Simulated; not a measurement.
The electronic bands computed for Al3GaN4 (alloy, x = 0.25, one random ordering in a cell of 16 atoms, cell built by hand), space group Amm2.

Method: DFT r2SCAN, scalar-relativistic, plane waves, PAW; PAW set soft_1. Settings: cutoff 600 eV, 6×4×4 k-mesh, Gaussian occupations, smearing width 0.01 eV, band mesh 14×8×8, PAW set soft 1. Semilocal functionals usually give gaps that are too small, and light masses that are too light along with them. Spin–orbit coupling is left out, which can shift and split bands of the heavier elements.

The structure was built from a prototype and need not be the compound's stable phase.

The electronic bands at the labelled points (eV, zero at the Fermi level of the run; v1 is the highest filled band, c1 the lowest empty one):

```
     point     v4     v3     v2     v1    c1    c2    c3    c4
         Γ  -2.63  -2.01  -1.98  -1.89  1.95  2.04  4.93  5.73
   halfway  -2.77  -2.72  -2.35  -2.20  2.73  3.34  5.71  6.29
         Y  -3.10  -2.98  -2.79  -2.50  4.20  4.29  6.23  6.43
   halfway  -3.10  -2.99  -2.90  -2.40  4.33  4.38  5.74  6.14
        C0  -3.21  -3.00  -2.97  -2.24  4.58  4.67  5.04  5.59
jump to Σ0  -3.21  -3.00  -2.97  -2.24  4.58  4.67  5.04  5.59
   halfway  -2.87  -2.77  -2.40  -1.96  3.10  3.44  5.28  5.73
         Γ  -2.63  -2.01  -1.98  -1.89  1.95  2.04  4.93  5.73
   halfway  -3.36  -3.31  -2.79  -2.09  3.64  4.17  5.68  5.79
         Z  -4.73  -4.67  -2.78  -2.61  4.72  4.73  6.24  6.49
   halfway  -3.77  -3.69  -3.55  -3.54  4.59  4.73  5.26  5.34
        A0  -3.31  -3.21  -2.86  -2.71  2.43  2.48  5.20  6.25
jump to E0  -3.31  -3.21  -2.86  -2.71  2.43  2.48  5.20  6.25
   halfway  -2.92  -2.75  -2.73  -2.58  2.03  2.06  4.72  5.88
         T  -2.76  -2.72  -2.54  -2.54  1.89  1.91  4.54  5.73
   halfway  -3.04  -3.04  -2.89  -2.76  3.80  3.88  5.02  5.49
         Y  -3.10  -2.98  -2.79  -2.50  4.20  4.29  6.23  6.43
 jump to Γ  -2.63  -2.01  -1.98  -1.89  1.95  2.04  4.93  5.73
   halfway  -2.63  -2.63  -2.07  -1.99  2.75  3.03  5.09  6.01
         S  -2.55  -2.54  -2.17  -2.11  4.07  4.38  4.58  4.75
   halfway  -3.68  -3.60  -2.81  -2.65  4.86  5.08  5.18  5.34
         R  -3.49  -3.48  -3.44  -3.26  4.31  4.37  4.37  4.53
   halfway  -4.09  -4.06  -3.17  -3.06  4.37  4.45  5.50  5.60
         Z  -4.73  -4.67  -2.78  -2.61  4.72  4.73  6.24  6.49
   halfway  -3.55  -3.48  -2.77  -2.57  3.15  3.16  5.48  6.29
         T  -2.76  -2.72  -2.54  -2.54  1.89  1.91  4.54  5.73
```

Q: Read off the main features.

The path shows an indirect gap of 3.78 eV (valence top at Γ, conduction bottom at T). The least direct gap is 3.84 eV. The 42 valence electrons fill 21 bands exactly, which allows a gap.

Wall times in the study that this comes from, which may hold more runs than are used here (Al3GaN4, 8 atoms, k-mesh 6×4×4, cutoff 600 eV), all on 4 threads of Intel Xeon at 2.50GHz (Skylake/Cascade Lake), shared host:

| run | level | dense mesh | runs | wall time |
| --- | --- | --- | --- | --- |
| SCF | r2SCAN | – | 1 | 23 s |
| cell relaxation | r2SCAN | – | 3 | 86 to 88 s each |
| SCF, dense-mesh levels and bands, from a saved state | r2SCAN | 14×8×8 | 1 | 66 s |
| SCF and states at listed k-points, from a saved state | r2SCAN | – | 1 | 46 s |
| SCF | r2SCAN, spin-orbit | – | 1 | 88 s |
| SCF, dense-mesh levels and bands, from a saved state | r2SCAN, spin-orbit | 14×8×8 | 1 | 5.6 min |
| SCF and states at listed k-points, from a saved state | r2SCAN, spin-orbit | – | 1 | 3.8 min |

Each time is that of one step. Some steps read the files of earlier runs, which need not all be listed here.

[Launcher and loader lines and one remark on files are left out of these logs.]

[Logs are printed without paths, hosts, clocks, repeated set-up lines and the standing remarks that a program may print on its own settings, such as how far it seeks lower states.]

[Hosts, paths, dates, database ids (printed as entryN), source tags and the programs' standing remarks are cut or masked in the printed files.]
